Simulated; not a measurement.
# Pb/HfS2/Pb: the effect of an inserted layer, part 3 of 3

The clean Pb/HfS2/Pb junction against two with a changed interface. Both electrodes are Pb fcc(111); the barrier is HfS2 1T layers (two layers in the relaxed core). In the first transport cell, after relaxation, the nearest pair of electrode and barrier is Pb–S at 3.61 Å, at a slant, too long for a bond, at the lower face and Pb–S at 3.61 Å, at a slant, too long for a bond, at the upper one. A gap without bonds adds to the barrier. Added layers are forced onto the same net, whatever their own spacing. All share a net of side 3.63 Å, which strains the lower electrode by +2.1 % and the barrier by +0.0 %, against typed lattice constants near PBE's. The first steps treat the bulk electrodes alone.

PBE+D3(BJ) DFT, plane waves, PAW files (the session's first sound run).

So far, transmission at the Fermi level (a spin, zone mean): step 4 (transmission over a wide range of energy, inserted clean, atomic planes in the …) 0.0528; step 5 (conductance on a fine mesh, inserted clean, atomic planes in the barrier 6) 0.0638; step 7 (T(E) of the junction, inserted 1 monolayer of Al at the left face, gap between …) 0.0248; step 8 (conductance on a fine mesh, inserted 1 monolayer of Al at the left face, gap …) 0.0326.

## 10. The open system: T(E), inserted 1 monolayer of Cu at the left face, gap between the electrodes 15.74 Å

This step: PBE DFT, plane waves, PAW files; ballistic transmission by layer matching between semi-infinite leads.

System of this step: Pb/1 monolayer of Cu/HfS2/Pb. The cell holds 23 atoms: 16 Pb, 1 Cu, 4 S and 2 Hf. Cell: a = 3.630 Å, b = 3.630 Å, c = 68.627 Å, α = 90.0°, β = 90.0°, γ = 120.0°. Regions: left electrode, 8 atoms (8 Pb); barrier, 7 atoms (1 Cu, 4 S and 2 Hf); right electrode, 8 atoms (8 Pb). Vacuum lies along c.

File input.yaml:

```yaml
crystal:
  lattice:
    - [3.63, 0.0, 0.0]
    - [-1.815, 3.1436722157, 0.0]
    - [0.0, 0.0, 68.6271351248]
  atoms:
    - { symbol: Pb, position: [0.66666667, 0.33333333, 0.1020004695] }
    - { symbol: Pb, position: [0.0, 0.0, 0.1424062558] }
    - { symbol: Pb, position: [0.33333333, 0.66666667, 0.1828120421] }
    - { symbol: Pb, position: [0.66666667, 0.33333333, 0.2232178285] }
    - { symbol: Pb, position: [0.0, 0.0, 0.2636236148] }
    - { symbol: Pb, position: [0.33333333, 0.66666667, 0.3040294011] }
    - { symbol: Pb, position: [0.66666667, 0.33333333, 0.3444351875] }
    - { symbol: Pb, position: [0.0, 0.0, 0.3841087969] }
    - { symbol: Cu, position: [0.33333333, 0.66666667, 0.4100442041] }
    - { symbol: S, position: [0.33333333, 0.66666667, 0.4422167994] }
    - { symbol: Hf, position: [0.0, 0.0, 0.4641578384] }
    - { symbol: S, position: [0.66666667, 0.33333333, 0.4848461211] }
    - { symbol: S, position: [0.33333333, 0.66666667, 0.5263053424] }
    - { symbol: Hf, position: [0.0, 0.0, 0.5472205351] }
    - { symbol: S, position: [0.66666667, 0.33333333, 0.5688145635] }
    - { symbol: Pb, position: [0.0, 0.0, 0.6133959196] }
    - { symbol: Pb, position: [0.33333333, 0.66666667, 0.6555648125] }
    - { symbol: Pb, position: [0.66666667, 0.33333333, 0.6959705989] }
    - { symbol: Pb, position: [0.0, 0.0, 0.7363763852] }
    - { symbol: Pb, position: [0.33333333, 0.66666667, 0.7767821715] }
    - { symbol: Pb, position: [0.66666667, 0.33333333, 0.8171879579] }
    - { symbol: Pb, position: [0.0, 0.0, 0.8575937442] }
    - { symbol: Pb, position: [0.33333333, 0.66666667, 0.8979995305] }
kpoints:
  mp_grid: { grid: [8, 8, 1] }
scf:
  occupations: { method: fermi_dirac, width: 0.1 }
  max_iter: 150
hamiltonian:
  xc: pbe
output:
  transmission:
    kmesh: [12, 12]
    e_range: [-2, 3]
    de: 0.1
    leads: [[3, 4], [19, 20]]
  dos: { projected: true, e_range: [-6, 5], de: 0.05 }
  write_potential: true
  write_density: true
  volumetric_format: npy
```

On the command line:

```sh
> dft run input.yaml --threads 4 --pin off --max-ram 10240MiB --backend cpu --events-out ev --progress --plain --runs-dir out
```

Wall time 5 min (4 threads of Arm Neoverse N1, shared host); peak memory 3.8 GiB; 19 min of CPU time.

At the Fermi level the transmission is 0.047, as a zone mean for one spin on this coarse mesh. In the worse lead the potential repeats within 33 meV, which the program flags as too much for a lead, so G carries that doubt.

## 11. Conductance, inserted 1 monolayer of Cu at the left face, gap between the electrodes 15.74 Å

input.yaml: that of step 10 with these lines changed.

```diff
@@ -38,9 +38,5 @@
   transmission:
-    kmesh: [12, 12]
-    e_range: [-2, 3]
-    de: 0.1
+    kmesh: [30, 30]
+    e_range: [-0.26, 0.27]
+    de: 0.0375
     leads: [[3, 4], [19, 20]]
-  dos: { projected: true, e_range: [-6, 5], de: 0.05 }
-  write_potential: true
-  write_density: true
-  volumetric_format: npy
```

Run time: 7.3 min. Hardware: 4 threads; peak memory 3.4 GiB; 27 min of CPU time.

One spin. Transmission, zone mean against energy, zero at the Fermi level:

| energy (eV) | transmission, zone mean |
| --- | --- |
| -0.260 | 0.00662 |
| -0.223 | 0.00979 |
| -0.185 | 0.0145 |
| -0.147 | 0.0194 |
| -0.110 | 0.0231 |
| -0.072 | 0.0279 |
| -0.035 | 0.0372 |
| 0.003 | 0.0403 |
| 0.040 | 0.0371 |
| 0.077 | 0.0364 |
| 0.115 | 0.0424 |
| 0.152 | 0.0423 |
| 0.190 | 0.0384 |
| 0.228 | 0.0370 |
| 0.265 | 0.0379 |

G = 2.5e13 S/m² (1/G = 0.0394 Ω µm²), 0.61 times the clean junction, a change inside the error estimates. The largest error estimate is 52 %, from the leads' potential steps. In the worse lead the potential repeats within 33 meV, which the program flags as too much for a lead, so G carries that doubt.

## 12. The runs side by side

This step: Conductance with and without an inserted layer.

No new run: the results side by side.

Ladder, by row:

| level | run | G (S/m²) | resistance beyond half of each lead's own (Ω µm²) | core seconds |
| --- | --- | --- | --- | --- |
| clean | converged | 4.15e13 | 0.023 | 1337 |
| 1 monolayer of Al at the left face | converged | 2.07e13 | 0.04728 | 1543 |
| 1 monolayer of Cu at the left face | converged | 2.54e13 | 0.03829 | 1608 |

## 13. A check of the settings: basis.ecutrho_ratio = 9

This step: PBE DFT, plane waves, PAW files; ballistic transmission by layer matching between semi-infinite leads; changed: basis.ecutrho_ratio = 9.

System of this step: Pb/HfS2/Pb. The cell holds 22 atoms: 16 Pb, 4 S and 2 Hf. Cell: a = 3.630 Å, b = 3.630 Å, c = 67.568 Å, α = 90.0°, β = 90.0°, γ = 120.0°. Regions: left electrode, 8 atoms (8 Pb); barrier, 6 atoms (4 S and 2 Hf); right electrode, 8 atoms (8 Pb). Vacuum lies along c.

This run repeats an earlier one, its twin (the spectrum run, 6 atomic planes between the electrodes, clean), with one setting changed (basis.ecutrho_ratio; files written aside). It is meant to test whether the cutoff of the density is converged. Where the input is shown as a difference, that is against the step before, not the twin.

File input.yaml:

```yaml
crystal:
  lattice:
    - [3.63, 0.0, 0.0]
    - [-1.815, 3.1436722157, 0.0]
    - [0.0, 0.0, 67.5676361145]
  atoms:
    - { symbol: Pb, position: [0.66666667, 0.33333333, 0.1035998949] }
    - { symbol: Pb, position: [0.0, 0.0, 0.144639267] }
    - { symbol: Pb, position: [0.33333333, 0.66666667, 0.1856786391] }
    - { symbol: Pb, position: [0.66666667, 0.33333333, 0.2267180111] }
    - { symbol: Pb, position: [0.0, 0.0, 0.2677573832] }
    - { symbol: Pb, position: [0.33333333, 0.66666667, 0.3087967553] }
    - { symbol: Pb, position: [0.66666667, 0.33333333, 0.3498361274] }
    - { symbol: Pb, position: [0.0, 0.0, 0.3917601107] }
    - { symbol: S, position: [0.33333333, 0.66666667, 0.4352747458] }
    - { symbol: Hf, position: [0.0, 0.0, 0.4573213362] }
    - { symbol: S, position: [0.66666667, 0.33333333, 0.4784914915] }
    - { symbol: S, position: [0.33333333, 0.66666667, 0.5215084898] }
    - { symbol: Hf, position: [0.0, 0.0, 0.5426786455] }
    - { symbol: S, position: [0.66666667, 0.33333333, 0.5647252368] }
    - { symbol: Pb, position: [0.0, 0.0, 0.6082398739] }
    - { symbol: Pb, position: [0.33333333, 0.66666667, 0.6501638726] }
    - { symbol: Pb, position: [0.66666667, 0.33333333, 0.6912032447] }
    - { symbol: Pb, position: [0.0, 0.0, 0.7322426168] }
    - { symbol: Pb, position: [0.33333333, 0.66666667, 0.7732819889] }
    - { symbol: Pb, position: [0.66666667, 0.33333333, 0.8143213609] }
    - { symbol: Pb, position: [0.0, 0.0, 0.855360733] }
    - { symbol: Pb, position: [0.33333333, 0.66666667, 0.8964001051] }
kpoints:
  mp_grid: { grid: [8, 8, 1] }
scf:
  occupations: { method: fermi_dirac, width: 0.1 }
  max_iter: 150
hamiltonian:
  xc: pbe
output:
  transmission:
    kmesh: [12, 12]
    e_range: [-2, 3]
    de: 0.1
    leads: [[3, 4], [18, 19]]
  dos: { projected: true, e_range: [-6, 5], de: 0.05 }
  write_potential: true
  write_density: true
  volumetric_format: npy
basis:
  ecutrho_ratio: 9
```

It took 3.6 min on 4 threads; peak memory 4.3 GiB; 14 min of CPU time.

Numbers from this step:

| Quantity | Value |
| --- | --- |
| free energy | -225562.4017 eV |
| Fermi energy | 7.976 eV |
| transmission at the Fermi level (a spin, zone mean) | 0.05280 |
| channels of the lower lead | 1.382 |
| channels of the upper lead | 1.382 |
| potential step in the lower lead | 37.2 meV |
| potential step in the upper lead | 37.2 meV |

One spin. The transmission, zone mean by energy, zero at the Fermi level:

energy (eV), transmission, zone mean and a bar:
```
    -2.00      0.218 #######################
    -1.80      0.190 ####################
    -1.50      0.030 ###
    -1.30      0.012 #
    -1.00      0.005 
    -0.80      0.003 
    -0.60      0.003 
    -0.30      0.003 
    -0.10      0.036 ####
     0.00      0.053 #####
     0.10      0.072 #######
     0.30      0.123 #############
     0.40      0.091 ##########
     0.60      0.056 ######
     0.80      0.170 ##################
     0.90      0.100 ##########
     1.10      0.047 #####
     1.30      0.082 #########
     1.60      0.097 ##########
     1.80      0.167 ##################
     2.00      0.204 ######################
     2.20      0.209 ######################
     2.30      0.197 #####################
     2.50      0.188 ####################
     2.70      0.184 ###################
     2.80      0.140 ###############
     3.00      0.282 ##############################
```

One spin. Open channels, zone mean against energy, zero at the Fermi level:

| energy (eV) | lower lead | upper lead |
| --- | --- | --- |
| -2.00 | 1.59 | 1.59 |
| -1.80 | 1.42 | 1.42 |
| -1.70 | 1.22 | 1.26 |
| -1.50 | 0.924 | 0.965 |
| -1.30 | 0.924 | 0.924 |
| -1.10 | 1.22 | 1.22 |
| -1.00 | 1.09 | 1.09 |
| -0.80 | 1.26 | 1.26 |
| -0.60 | 1.34 | 1.34 |
| -0.40 | 1.26 | 1.26 |
| -0.30 | 1.30 | 1.30 |
| -0.10 | 1.38 | 1.47 |
| 0.00 | 1.38 | 1.38 |
| 0.10 | 1.38 | 1.38 |
| 0.20 | 1.38 | 1.38 |
| 0.40 | 1.34 | 1.34 |
| 0.60 | 1.47 | 1.47 |
| 0.80 | 1.59 | 1.59 |
| 0.90 | 1.76 | 1.76 |
| 1.10 | 1.67 | 1.67 |
| 1.30 | 1.72 | 1.72 |
| 1.40 | 1.72 | 1.72 |
| 1.60 | 1.86 | 1.86 |
| 1.80 | 2.07 | 1.99 |
| 2.00 | 2.03 | 2.03 |
| 2.10 | 2.15 | 2.07 |
| 2.30 | 2.15 | 2.15 |
| 2.50 | 2.15 | 2.15 |
| 2.70 | 2.13 | 2.05 |
| 2.80 | 2.26 | 2.26 |
| 3.00 | 2.22 | 2.22 |

Transmission over k1 and k2. At 0.0000 eV from the Fermi level; zeros and values more than six decades under the largest are shown at that floor.

log10 of the mean of each cell; the least values stand at a floor. Values, 12 rows by 12 columns:
```
-1.5  0.0 -2.0 -4.5 -4.5 -2.0  0.0 -1.5 -2.6 -4.6 -4.6 -2.6
-4.0 -2.0 -0.7 -2.2 -3.7 -2.2 -0.7 -2.0 -4.0 -4.6 -4.1 -4.6
-6.0 -4.5 -2.2 -2.2 -3.2 -3.2 -2.2 -2.2 -4.5 -6.0 -4.6 -4.6
-4.0 -4.5 -3.7 -3.2 -3.0 -2.7 -3.0 -3.2 -3.7 -4.5 -4.0 -2.6
-1.5 -2.0 -2.2 -3.2 -2.7 -1.9 -1.9 -2.7 -3.2 -2.2 -2.0 -1.5
-6.0  0.0 -0.7 -2.2 -3.0 -1.9 -1.7 -1.9 -3.0 -2.2 -0.7  0.0
-1.5 -1.5 -2.0 -2.2 -3.2 -2.7 -1.9 -1.9 -2.7 -3.2 -2.2 -2.0
-4.0 -2.6 -4.0 -4.5 -3.7 -3.2 -3.0 -2.7 -3.0 -3.2 -3.7 -4.5
-6.0 -4.6 -4.6 -6.0 -4.5 -2.2 -2.2 -3.2 -3.2 -2.2 -2.2 -4.5
-4.0 -4.6 -4.1 -4.6 -4.0 -2.0 -0.7 -2.2 -3.7 -2.2 -0.7 -2.0
-1.5 -2.6 -4.6 -4.6 -2.6 -1.5  0.0 -2.0 -4.5 -4.5 -2.0  0.0
-6.0 -1.5 -4.0 -6.0 -4.0 -1.5 -6.0 -1.5 -4.0 -6.0 -4.0 -1.5
```
Columns: k1 (b1) from -0.5 to 0.417; rows upwards: k2 (b2) from -0.5 to 0.417.

Open channels of the lower lead over k1 and k2. At 0.0000 eV from the Fermi level.

Values, 12 rows by 12 columns:
```
1.00 1.00 1.00 1.00 1.00 1.00 1.00 1.00 3.00 2.00 2.00 3.00
1.00 1.00 2.00 2.00 2.00 2.00 2.00 1.00 1.00 2.00 3.00 2.00
1.00 1.00 2.00 2.00 1.00 1.00 2.00 2.00 1.00 1.00 2.00 2.00
1.00 1.00 2.00 1.00 1.00 1.00 1.00 1.00 2.00 1.00 1.00 3.00
1.00 1.00 2.00 1.00 1.00 1.00 1.00 1.00 1.00 2.00 1.00 1.00
0.00 1.00 2.00 2.00 1.00 1.00 1.00 1.00 1.00 2.00 2.00 1.00
1.00 1.00 1.00 2.00 1.00 1.00 1.00 1.00 1.00 1.00 2.00 1.00
1.00 3.00 1.00 1.00 2.00 1.00 1.00 1.00 1.00 1.00 2.00 1.00
1.00 2.00 2.00 1.00 1.00 2.00 2.00 1.00 1.00 2.00 2.00 1.00
1.00 2.00 3.00 2.00 1.00 1.00 2.00 2.00 2.00 2.00 2.00 1.00
1.00 3.00 2.00 2.00 3.00 1.00 1.00 1.00 1.00 1.00 1.00 1.00
0.00 1.00 1.00 1.00 1.00 1.00 0.00 1.00 1.00 1.00 1.00 1.00
```
Columns: k1 (b1) from -0.5 to 0.417; rows upwards: k2 (b2) from -0.5 to 0.417.

Projected DOS an atom over height of the atomic layer and energy from the Fermi level. Layers: Pb Pb Pb Pb Pb Pb Pb Pb S Hf S S Hf S Pb Pb Pb Pb Pb Pb Pb Pb; projections on atoms miss part of the total, and the computed bands can run out at the top of the range; a column is the mean of 2 neighbouring layers, the last of those left over.

Values in states/eV, 22 rows by 11 columns, each cell a mean:
```
0.11 0.09 0.09 0.12 0.04 0.02 0.04 0.12 0.09 0.09 0.11
0.24 0.23 0.22 0.24 0.24 0.13 0.24 0.24 0.22 0.23 0.24
0.38 0.34 0.34 0.39 0.35 0.17 0.35 0.39 0.34 0.34 0.38
0.55 0.46 0.48 0.58 0.66 0.13 0.66 0.58 0.48 0.46 0.55
0.76 0.70 0.71 0.75 1.35 0.19 1.35 0.75 0.71 0.70 0.76
0.85 0.73 0.73 0.84 0.80 0.17 0.80 0.84 0.73 0.73 0.85
0.82 0.73 0.74 0.80 0.61 0.15 0.61 0.80 0.74 0.73 0.82
0.70 0.63 0.62 0.69 0.70 0.15 0.70 0.69 0.62 0.63 0.70
0.60 0.55 0.56 0.60 0.68 0.15 0.68 0.60 0.56 0.55 0.60
0.63 0.61 0.60 0.61 0.46 0.14 0.46 0.61 0.60 0.61 0.63
0.54 0.55 0.54 0.53 0.19 0.07 0.19 0.53 0.54 0.55 0.54
0.48 0.39 0.39 0.48 0.05 0.03 0.05 0.48 0.39 0.39 0.48
0.61 0.50 0.49 0.63 0.08 0.08 0.08 0.63 0.49 0.50 0.61
0.84 0.60 0.64 0.73 0.33 0.51 0.33 0.73 0.64 0.60 0.84
0.74 0.87 0.85 0.60 0.72 1.26 0.72 0.60 0.85 0.87 0.74
0.42 0.55 0.54 0.36 0.60 1.40 0.60 0.36 0.54 0.55 0.42
0.19 0.30 0.30 0.22 0.67 1.40 0.67 0.22 0.30 0.30 0.19
0.04 0.13 0.13 0.12 1.65 1.48 1.65 0.12 0.13 0.13 0.04
0.00 0.00 0.00 0.05 0.85 0.66 0.85 0.05 0.00 0.00 0.00
0.00 0.00 0.00 0.05 1.01 1.14 1.01 0.05 0.00 0.00 0.00
0.00 0.00 0.00 0.03 0.70 0.73 0.70 0.03 0.00 0.00 0.00
0.00 0.00 0.00 0.01 0.45 0.42 0.45 0.01 0.00 0.00 0.00
```
Columns: height of the atomic layer (Å) from 8.39 to 59.2 (not evenly spaced); rows upwards: energy from the Fermi level (eV) from -6 to 5.

The transmission at the Fermi level, both spins, is 0.106 against 0.106 in the twin: no change within 1 %.

## 14. Results

```
conductance, clean                              : 4.2e13 S/m²
conductance, 1 monolayer of Al at the left face : 2.1e13 S/m²
conductance, 1 monolayer of Cu at the left face : 2.5e13 S/m²
```

In words: With 1 monolayer of Al at the left face the conductance is 0.50 times that of the clean junction. With 1 monolayer of Cu at the left face the conductance is 0.61 times that of the clean junction, a change inside the error estimates. The program's largest error estimate on these conductances is 77 %, from the leads' potential steps, in the run that gave 4.2e13 S/m². In 3 of these 3 runs a lead's potential steps by more than 25 meV, which the program flags as too much. No spin-orbit coupling, phonons, disorder or image charges enter; the interfaces are ordered, one cell wide and lattice-matched by strain. Semilocal gaps are too small, which can bring a band edge of the barrier nearer to the Fermi level than it is.

[Logs are printed without paths, hosts, clocks, repeated set-up lines and the standing remarks that a program may print on its own settings, such as how far it seeks lower states.]

[Hosts, paths, dates, database ids (printed as entryN), source tags and the programs' standing remarks are cut or masked in the printed files.]
